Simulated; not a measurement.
Entries from a set of simulations; values are calculated unless marked as measured. Some values are withheld and marked by numbers in brackets.

### Si(111) with Cl: bands and core levels

The cell holds 32 atoms: 4 Cl, 24 Si and 4 H. Cell: a = 7.679 Å, b = 7.679 Å, c = 24.594 Å, α = 90.0°, β = 90.0°, γ = 60.0°. It derives from Si. How the cell was made: terminated face; group: Cl; share of top atoms: 1; rest: H; oxygen in back bonds: 0; lower face: H.; then relaxed. Regions: ad, 4 atoms (4 Cl); L1, 4 atoms (4 Si); L2, 4 atoms (4 Si); L3, 4 atoms (4 Si); mid, 4 atoms (4 Si); rest, 12 atoms (8 Si and 4 H). Vacuum lies along c.

- method: DFT, PBE, plane-wave PAW, default files, scalar-relativistic
- program: unnamed code
- settings of one run: cutoff 420 eV, 3×3×1 k-mesh, Fermi-Dirac occupations, smearing width 0.02 eV, photon energies (21.2, 40.8, 1486.7, 5950) eV, gaussian fwhm 0.45 eV, lorentzian fwhm at zero 0.1 eV, sample temperature 300 K, light unpolarised, analyser angle 45 deg from the beam (unpolarised) or the polarisation (linear), emission gaussian fwhm 0.2 eV, emission angle 30 deg from the normal, DOS method Gaussian, spectral half width 0.1 eV, supercell matrix ([2, 0, 0], [0, 2, 0], [0, 0, 1]), paw, dipole on
- cost: 3 runs, 5.2 min in all on 4 threads of Intel Xeon at 2.80GHz (Skylake/Cascade Lake), shared host (the runs of this entry)
- notes: The program’s warnings: xc potential rough in thin density. The affinity uses the Kohn–Sham gap, which is too small, so the true affinity is lower and the true ionisation potential usually higher.
- ionisation potential: [1]
- electron affinity (Kohn–Sham): 4.72 eV (slab's lowest empty level against the upper vacuum)
- states held at the top: -2.54 eV at Γ (97 % in the top region)
- Si core shifts among the listed atoms, from the last listed one: -0.06 to +0.71 eV

**Question.** What are the withheld values?

[1] ionisation potential (Si6HCl): 5.75 eV (upper face; lower face 4.58 eV). The valence top of Si(111) with Cl lies 5.75 eV (upper face; lower face 4.58 eV) below the vacuum and the lowest empty level 4.72 eV below the vacuum of the upper face.

[Hosts, paths, dates, database ids (printed as entryN), source tags and the programs' standing remarks are cut or masked in the printed files.]

[Maps of the electrostatic potential energy from the program leave out the sawtooth potential of an applied field or a dipole correction, so their vacuum need not be flat; work functions include it.]
